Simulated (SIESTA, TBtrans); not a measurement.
**9 atomic layers of ZnS(001), S-terminated, between Pt(100) leads (relaxed at zero bias, lead layers held): electron transport**

Aim: how much does the transmission of 9 atomic layers of ZnS(001), S-terminated, between Pt(100) leads (relaxed at zero bias, lead layers held) hang on the level of theory, and what does each level cost? The current runs along the third cell vector; the first and last atoms are layers of the leads.

Calculated with SIESTA 5.4.2 and TBtrans 5.4.2; PBE, numerical atomic orbitals (DZP), PseudoDojo norm-conserving files converted to PSML; other levels are named step by step, in the first sound run; inputs show where later runs differ.

### Step 1. The structure

The cell holds 35 atoms: 26 Pt, 5 S and 4 Zn. Cell: a = 3.970 Å, b = 3.970 Å, c = 37.431 Å, α = 90.0°, β = 90.0°, γ = 90.0°. Regions: left electrode layer, 8 atoms (8 Pt); scattering region, 19 atoms (10 Pt, 5 S and 4 Zn); right electrode layer, 8 atoms (8 Pt). The structure's axis is c.

### Step 2. Relaxing the channel

The cell was put together by a script, and a conductance hangs on how the channel binds, so the channel relaxes first, in a cell of fixed length. The input lists the atoms that are held; the electrode layers are among them, since they must match the electrode run.

Contents of RELAX.fdf:

```
SystemLabel RELAX
NumberOfAtoms 35
NumberOfSpecies 3
%block ChemicalSpeciesLabel
  1 78 Pt
  2 16 S
  3 30 Zn
%endblock ChemicalSpeciesLabel
LatticeConstant 1.0 Ang
%block LatticeVectors
  3.970000 0.000000 0.000000
  0.000000 3.970000 0.000000
  0.000000 0.000000 37.430606
%endblock LatticeVectors
AtomicCoordinatesFormat Ang
%block AtomicCoordinatesAndAtomicSpecies
  0.000000 0.000000 0.992500 1
  1.985000 1.985000 0.992500 1
  1.985000 0.000000 2.977500 1
  0.000000 1.985000 2.977500 1
  0.000000 0.000000 4.962500 1
  1.985000 1.985000 4.962500 1
  1.985000 0.000000 6.947500 1
  0.000000 1.985000 6.947500 1
  0.000000 0.000000 8.932500 1
  1.985000 1.985000 8.932500 1
  1.985000 0.000000 10.917500 1
  0.000000 1.985000 10.917500 1
  0.000000 0.000000 12.420788 2
  1.985000 0.000000 13.746292 3
  1.985000 1.985000 15.071796 2
  0.000000 1.985000 16.397299 3
  0.000000 0.000000 17.722803 2
  1.985000 0.000000 19.048307 3
  1.985000 1.985000 20.373810 2
  0.000000 1.985000 21.699314 3
  0.000000 0.000000 23.024818 2
  1.985000 0.000000 24.528106 1
  0.000000 1.985000 24.528106 1
  0.000000 0.000000 26.513106 1
  1.985000 1.985000 26.513106 1
  1.985000 0.000000 28.498106 1
  0.000000 1.985000 28.498106 1
  0.000000 0.000000 30.483106 1
  1.985000 1.985000 30.483106 1
  1.985000 0.000000 32.468106 1
  0.000000 1.985000 32.468106 1
  0.000000 0.000000 34.453106 1
  1.985000 1.985000 34.453106 1
  1.985000 0.000000 36.438106 1
  0.000000 1.985000 36.438106 1
%endblock AtomicCoordinatesAndAtomicSpecies
XC.Functional GGA
XC.Authors PBE
PAO.BasisSize DZP
PAO.EnergyShift 0.01 Ry
PAO.SplitNorm 0.15
Mesh.Cutoff 200 Ry
ElectronicTemperature 1200 K
Spin non-polarized
MaxSCFIterations 100
SCF.MustConverge false
SCF.DM.Tolerance 0.001
SCF.H.Tolerance 0.01 eV
SCF.Mixer.Method Pulay
SCF.Mixer.Weight 0.1
SCF.Mixer.History 8
WriteMullikenPop 1
%block kgrid.MonkhorstPack
  4 0 0 0.0
  0 4 0 0.0
  0 0 1 0.0
%endblock kgrid.MonkhorstPack
Diag.ParallelOverK true
MD.TypeOfRun Broyden
MD.Steps 14
MD.MaxForceTol 0.1 eV/Ang
MD.MaxDispl 0.15 Ang
Geometry.Must.Converge false
WriteForces true
WriteMDXmol true
%block Geometry.Constraints
  atom [1 -- 8]
  atom [28 -- 35]
%endblock Geometry.Constraints
```

On the command line:

```console
$ OMP_NUM_THREADS=1 mpirun -n 4 siesta RELAX.fdf > relax.out
```

Output:

```text
[set-up: chosen lines alone; mixer, timer, moment and ruler lines and repeats of a warning are left out throughout]
                           *  WELCOME TO SIESTA  *
reinit: Reading from file RELAX.fdf
reinit: System Label: RELAX
Semicore shell(s) with  8 electrons included in the valence for Pt
Semicore shell(s) with  8 electrons included in the valence for Zn
%block PAO.Basis                 # Define Basis set
# WARNING: This information might be incomplete!
Pt                    5                    # Species label, number of l-shells
 n=5   0   1                         # n, l, Nzeta
   2.496
   1.000
 n=6   0   2                         # n, l, Nzeta
   6.393      4.658
   1.000      1.000
 n=5   1   1                         # n, l, Nzeta
   2.949
   1.000
 n=6   1   1                         # n, l, Nzeta
   6.393
   1.000
 n=5   2   2                         # n, l, Nzeta
   4.859      3.270
   1.000      1.000
S                     2                    # Species label, number of l-shells
 n=3   0   2                         # n, l, Nzeta
   4.449      3.085
   1.000      1.000
 n=3   1   2 P   1                   # n, l, Nzeta, Polarization, NzetaPol
   5.501      3.851
   1.000      1.000
Zn                    5                    # Species label, number of l-shells
 n=3   0   1                         # n, l, Nzeta
   2.063
   1.000
 n=4   0   2                         # n, l, Nzeta
   5.524      3.917
   1.000      1.000
 n=3   1   1                         # n, l, Nzeta
   2.281
   1.000
 n=4   1   1                         # n, l, Nzeta
   5.524
   1.000
 n=3   2   2                         # n, l, Nzeta
   3.525      2.132
   1.000      1.000
%endblock PAO.Basis
siesta: System type = bulk
initatomlists: Number of atoms, orbitals, and projectors:     35   635   994
redata: Spin configuration                          = none
redata: Mesh Cutoff                                 =   200.0000 Ry
redata: Max. number of SCF Iter                     =      100
Total number of electrons:   578.000000
siesta: k-grid: Number of k-points = 11
  [ 1 -- 8 ]
  [ 28 -- 35 ]
                        Begin Broyden opt. move =      0
Attempting to read DM from file... Failed...
InitMesh: MESH = 36 x 36 x 320 = 414720
InitMesh: Mesh cutoff (required, used) =   200.000   201.999 Ry
[...]
iscf     Eharris(eV)        E_KS(eV)     FreeEng(eV)     dDmax    Ef(eV) dHmax(eV)
   scf:    1  -116123.742414  -116442.935446  -116444.426387  1.108401  0.378990 38.508113
   scf:    2   -95934.783696  -109865.774376  -109866.858590  0.948935 -0.265670549.464523
   scf:    3  -117026.659873  -116540.907803  -116542.336687  0.738555 -0.290189 34.172130
   scf:    4  -116122.176618  -116431.677745  -116433.015564  0.331708 -0.573056 57.022211
   scf:    5  -114871.118312  -116040.750914  -116042.096730  0.289855 -1.047061171.501425
   scf:    6  -116251.660711  -116450.160449  -116451.592015  0.201888 -1.179590 86.567170
   scf:    7  -116585.920390  -116600.792454  -116602.300198  0.175962 -1.433313 15.323325
   scf:    8  -116574.416160  -116595.306383  -116596.795984  0.100280 -1.590034 17.785294
   scf:    9  -116605.693531  -116606.252303  -116607.750580  0.078284 -1.703722 11.408476
   scf:   10  -116600.008089  -116605.717961  -116607.249620  0.068709 -1.849402 15.923885
   scf:   11  -116602.796525  -116609.981491  -116611.548784  0.073299 -1.904180  7.695608
   scf:   12  -116608.018816  -116610.312647  -116611.871252  0.043612 -1.936380  7.650836
[... 121 or more further cycles, with the geometry moves between them ...]
   scf:    8  -116612.116045  -116611.207597  -116612.761918  0.007771 -2.014102  6.013240
   scf:    9  -116611.609047  -116611.419681  -116612.974705  0.001925 -2.010948  4.944450
   scf:   10  -116612.143425  -116611.858961  -116613.416124  0.005343 -2.000328  2.408348
   scf:   11  -116612.027208  -116611.987732  -116613.545831  0.004247 -1.985800  0.582620
   scf:   12  -116611.988362  -116611.992746  -116613.551584  0.001560 -1.983404  0.169862
   scf:   13  -116611.993444  -116611.993310  -116613.552041  0.000460 -1.983500  0.015366
   scf:   14  -116611.993153  -116611.993299  -116613.551967  0.000224 -1.983618  0.052812
   scf:   15  -116611.993282  -116611.993338  -116613.552062  0.000212 -1.983103  0.025968
   scf:   16  -116611.993330  -116611.993337  -116613.552070  0.000083 -1.982977  0.023385
   scf:   17  -116611.993325  -116611.993335  -116613.552070  0.000038 -1.982943  0.023464
   scf:   18  -116611.993341  -116611.993342  -116613.552078  0.000092 -1.982919  0.015370
   scf:   19  -116611.993244  -116611.993298  -116613.552084  0.000127 -1.982777  0.005911
SCF Convergence by DM+H criterion
max |DM_out - DM_in|         :     0.0001266099
max |H_out - H_in|      (eV) :     0.0059114610
SCF cycle converged after 19 iterations
[...]
siesta: E_KS(eV) =          -116611.9933
[...]
Max    0.067628    constrained
[...]
outcoor: Relaxed atomic coordinates (Ang):
[...]
siesta: Final energy (eV):
siesta:  Band Struct. =  -18913.850985
siesta:       Kinetic =   36966.349011
siesta:       Hartree =  107977.621725
siesta:         Edftu =       0.000000
siesta:       Eso     =       0.000000
siesta:    Ext. field =       0.000000
siesta:         Exch. =  -18499.679099
siesta:         Corr. =   -1186.860361
siesta:     Bulk bias =       0.000000
siesta:   Exch.-corr. =  -19686.539460
siesta:  Ion-electron = -256612.603112
siesta:       Ion-ion =   14743.178539
siesta:       Ekinion =       0.000000
siesta: D3 dispersion =       0.000000
siesta:         Total = -116611.993298
siesta:         Fermi =      -1.982777
[...]
WARNING: BASIS_ENTHALPY and BASIS_HARRIS_ENTHALPY files are deprecated. They will be removed in future releases.
[...]
Job completed
Job completed
```

Run time: 7.9 min. Hardware: 4 MPI ranks of Intel Xeon Platinum 8559C (Emerald Rapids), shared host; peak memory 1.2 GiB.

Relaxation path:

| step | energy less that of the first step (eV) |
| --- | --- |
| 1 | 0.0000 |
| 2 | -0.0579 |
| 3 | -0.1480 |
| 4 | -0.1806 |
| 5 | -0.1834 |
| 6 | -0.1936 |

The atoms that moved most (Å):

| atom | dx | dy | dz | length |
| --- | --- | --- | --- | --- |
| Pt12 | 0.000 | 0.000 | 0.121 | 0.121 |
| Pt22 | 0.000 | 0.000 | -0.120 | 0.120 |
| Pt23 | 0.000 | 0.000 | 0.085 | 0.085 |
| Pt11 | 0.000 | 0.000 | -0.081 | 0.081 |
| Pt25 | 0.000 | 0.000 | 0.073 | 0.073 |
| Pt10 | 0.000 | 0.000 | -0.065 | 0.065 |
| S13 | 0.000 | 0.000 | 0.043 | 0.043 |
| S21 | 0.000 | 0.000 | -0.042 | 0.042 |

The relaxed structure:

```xyz
35
Lattice="3.9700 0.0000 0.0000 0.0000 3.9700 0.0000 0.0000 0.0000 37.4306" Properties=species:S:1:pos:R:3 pbc="T T T"
Pt    0.0000    0.0000    0.9925
Pt    1.9850    1.9850    0.9925
Pt    1.9850    0.0000    2.9775
Pt    0.0000    1.9850    2.9775
Pt    0.0000    0.0000    4.9625
Pt    1.9850    1.9850    4.9625
Pt    1.9850    0.0000    6.9475
Pt    0.0000    1.9850    6.9475
Pt    0.0000    0.0000    8.9531
Pt    1.9850    1.9850    8.8673
Pt    1.9850    0.0000   10.8368
Pt    0.0000    1.9850   11.0383
S     0.0000    0.0000   12.4634
Zn    1.9850    0.0000   13.7773
S     1.9850    1.9850   15.0898
Zn    0.0000    1.9850   16.4081
S     0.0000    0.0000   17.7230
Zn    1.9850    0.0000   19.0377
S     1.9850    1.9850   20.3558
Zn    0.0000    1.9850   21.6689
S     0.0000    0.0000   22.9827
Pt    1.9850    0.0000   24.4081
Pt    0.0000    1.9850   24.6127
Pt    0.0000    0.0000   26.4990
Pt    1.9850    1.9850   26.5864
Pt    1.9850    0.0000   28.5183
Pt    0.0000    1.9850   28.5051
Pt    0.0000    0.0000   30.4831
Pt    1.9850    1.9850   30.4831
Pt    1.9850    0.0000   32.4681
Pt    0.0000    1.9850   32.4681
Pt    0.0000    0.0000   34.4531
Pt    1.9850    1.9850   34.4531
Pt    1.9850    0.0000   36.4381
Pt    0.0000    1.9850   36.4381
```

This step gave:

```yaml
free_energy: -116613.5521 eV
fermi_energy: -1.983 eV
orbitals: 635
largest_force_component_on_a_free_atom: 0.06763 eV/Å
geometry_steps: 7
```

The path lists 6 of the run's 7 geometries; the energy of the last one is missing from the table. From the first geometry to the last the energy changes by -0.196 eV.

### Step 3. One principal layer of the lead

This step: PBE, numerical atomic orbitals (DZP), PseudoDojo norm-conserving files converted to PSML; periodic bulk run (SIESTA 5.4.2).

System of this step: principal layer of the lead. The cell holds 8 atoms: 8 Pt. Its edges and angles: a = 3.970 Å, b = 3.970 Å, c = 7.940 Å, α = 90.0°, β = 90.0°, γ = 90.0°. The structure's axis is c.

The half-infinite leads enter through self-energies, which come from the Hamiltonian of one bulk principal layer. This run also gives the lead's Fermi level, to which the junction is matched.

Contents of ELEC.fdf:

```
SystemLabel ELEC
NumberOfAtoms 8
NumberOfSpecies 3
%block ChemicalSpeciesLabel
  1 78 Pt
  2 16 S
  3 30 Zn
%endblock ChemicalSpeciesLabel
LatticeConstant 1.0 Ang
%block LatticeVectors
  3.970000 0.000000 0.000000
  0.000000 3.970000 0.000000
  0.000000 0.000000 7.940000
%endblock LatticeVectors
AtomicCoordinatesFormat Ang
%block AtomicCoordinatesAndAtomicSpecies
  0.000000 0.000000 0.992500 1
  1.985000 1.985000 0.992500 1
  1.985000 0.000000 2.977500 1
  0.000000 1.985000 2.977500 1
  0.000000 0.000000 4.962500 1
  1.985000 1.985000 4.962500 1
  1.985000 0.000000 6.947500 1
  0.000000 1.985000 6.947500 1
%endblock AtomicCoordinatesAndAtomicSpecies
XC.Functional GGA
XC.Authors PBE
PAO.BasisSize DZP
PAO.EnergyShift 0.01 Ry
PAO.SplitNorm 0.15
Mesh.Cutoff 300 Ry
ElectronicTemperature 300 K
Spin non-polarized
MaxSCFIterations 200
SCF.MustConverge true
SCF.DM.Tolerance 0.0001
SCF.H.Tolerance 0.001 eV
SCF.Mixer.Method Pulay
SCF.Mixer.Weight 0.05
SCF.Mixer.History 10
WriteMullikenPop 1
%block kgrid.MonkhorstPack
  8 0 0 0.0
  0 8 0 0.0
  0 0 12 0.0
%endblock kgrid.MonkhorstPack
Diag.ParallelOverK true
TS.HS.Save true
TS.DE.Save true
```

On the command line:

```console
$ OMP_NUM_THREADS=1 mpirun -n 4 siesta ELEC.fdf > periodic.lead.out
```

Output:

```text
[set-up: chosen lines alone; mixer, timer, moment and ruler lines and repeats of a warning are left out throughout]
                           *  WELCOME TO SIESTA  *
reinit: Reading from file ELEC.fdf
reinit: System Label: ELEC
Semicore shell(s) with  8 electrons included in the valence for Pt
Semicore shell(s) with  8 electrons included in the valence for Zn
%block PAO.Basis                 # Define Basis set
# WARNING: This information might be incomplete!
Pt                    5                    # Species label, number of l-shells
 n=5   0   1                         # n, l, Nzeta
   2.496
   1.000
 n=6   0   2                         # n, l, Nzeta
   6.393      4.658
   1.000      1.000
 n=5   1   1                         # n, l, Nzeta
   2.949
   1.000
 n=6   1   1                         # n, l, Nzeta
   6.393
   1.000
 n=5   2   2                         # n, l, Nzeta
   4.859      3.270
   1.000      1.000
S                     2                    # Species label, number of l-shells
 n=3   0   2                         # n, l, Nzeta
   4.449      3.085
   1.000      1.000
 n=3   1   2 P   1                   # n, l, Nzeta, Polarization, NzetaPol
   5.501      3.851
   1.000      1.000
Zn                    5                    # Species label, number of l-shells
 n=3   0   1                         # n, l, Nzeta
   2.063
   1.000
 n=4   0   2                         # n, l, Nzeta
   5.524      3.917
   1.000      1.000
 n=3   1   1                         # n, l, Nzeta
   2.281
   1.000
 n=4   1   1                         # n, l, Nzeta
   5.524
   1.000
 n=3   2   2                         # n, l, Nzeta
   3.525      2.132
   1.000      1.000
%endblock PAO.Basis
siesta: System type = bulk
initatomlists: Number of atoms, orbitals, and projectors:      8   152   256
redata: Spin configuration                          = none
redata: Mesh Cutoff                                 =   300.0000 Ry
redata: Max. number of SCF Iter                     =      200
Total number of electrons:   144.000000
siesta: k-grid: Number of k-points = 424
Attempting to read DM from file... Failed...
InitMesh: MESH = 48 x 48 x 90 = 207360
InitMesh: Mesh cutoff (required, used) =   300.000   355.096 Ry
[...]
iscf     Eharris(eV)        E_KS(eV)     FreeEng(eV)     dDmax    Ef(eV) dHmax(eV)
   scf:    1   -28371.127374   -28402.120645   -28402.149347  1.024533  0.466691  9.488851
   scf:    2   -28409.007989   -28405.614736   -28405.644279  0.077536  0.211273  8.510720
   scf:    3   -28426.274393   -28419.865586   -28419.902505  0.588561 -2.044163  0.101860
   scf:    4   -28419.871325   -28419.872344   -28419.909076  0.014690 -1.982768  0.155258
   scf:    5   -28419.874592   -28419.873745   -28419.911260  0.011533 -2.054573  0.011317
   scf:    6   -28419.873746   -28419.873746   -28419.911264  0.000118 -2.055221  0.009503
   scf:    7   -28419.873738   -28419.873744   -28419.911273  0.000676 -2.060501  0.000355
mix: Pulay -- inversion failed, > SVD [rank/size] 3 / 6
   scf:    8   -28419.873744   -28419.873744   -28419.911273  0.000019 -2.060435  0.000077
SCF Convergence by DM+H criterion
max |DM_out - DM_in|         :     0.0000192685
max |H_out - H_in|      (eV) :     0.0000774599
SCF cycle converged after 8 iterations
[...]
siesta: E_KS(eV) =           -28419.8737
[...]
Max    0.005025    constrained
[...]
siesta: Final energy (eV):
siesta:  Band Struct. =   -4672.665856
siesta:       Kinetic =    8100.713364
siesta:       Hartree =    4254.473955
siesta:         Edftu =       0.000000
siesta:       Eso     =       0.000000
siesta:    Ext. field =       0.000000
siesta:         Exch. =   -4855.865259
siesta:         Corr. =    -313.940213
siesta:     Bulk bias =       0.000000
siesta:   Exch.-corr. =   -5169.805471
siesta:  Ion-electron =  -17576.542012
siesta:       Ion-ion =  -18028.713580
siesta:       Ekinion =       0.000000
siesta: D3 dispersion =       0.000000
siesta:         Total =  -28419.873744
siesta:         Fermi =      -2.060435
[...]
WARNING: BASIS_ENTHALPY and BASIS_HARRIS_ENTHALPY files are deprecated. They will be removed in future releases.
[...]
Mulliken Atomic Populations:
Atom #   charge [q] valence [e]  Species
     1    -0.000000   18.000000  Pt
     2     0.000000   18.000000  Pt
     3    -0.000000   18.000000  Pt
     4     0.000000   18.000000  Pt
     5    -0.000000   18.000000  Pt
     6     0.000000   18.000000  Pt
     7    -0.000000   18.000000  Pt
     8     0.000000   18.000000  Pt
--------------------
 Total     0.000000
[...]
Job completed
Job completed
```

It took 24 s on 4 MPI ranks; peak memory 0.86 GiB.

This step gave:

```
free energy                                    : -28419.9113 eV
Fermi energy                                   : -2.060 eV
orbitals                                       : 152
largest coupling past the next principal layer : 0 eV
```

SIESTA lists orbital radii in bohr. The longest on the lead's atoms, 6.39 bohr, is 3.38 Å, so two such orbitals overlap up to 6.77 Å; the nearest atoms of layers two apart are 10.12 Å apart. The projectors of the pseudopotentials let the Hamiltonian reach a little farther than the overlap.

A principal layer may touch only the next one. The stored Hamiltonian has no element past the next layer.

(Part 1 of 3 ends here.)

[Logs are printed without paths, hosts, clocks, repeated set-up lines and the standing remarks that a program may print on its own settings, such as how far it seeks lower states.]

[Hosts, paths, dates, database ids (printed as entryN), source tags and the programs' standing remarks are cut or masked in the printed files.]

[The hand estimate by Mott's formula is printed only where it lies within 25 % of the full integral.]
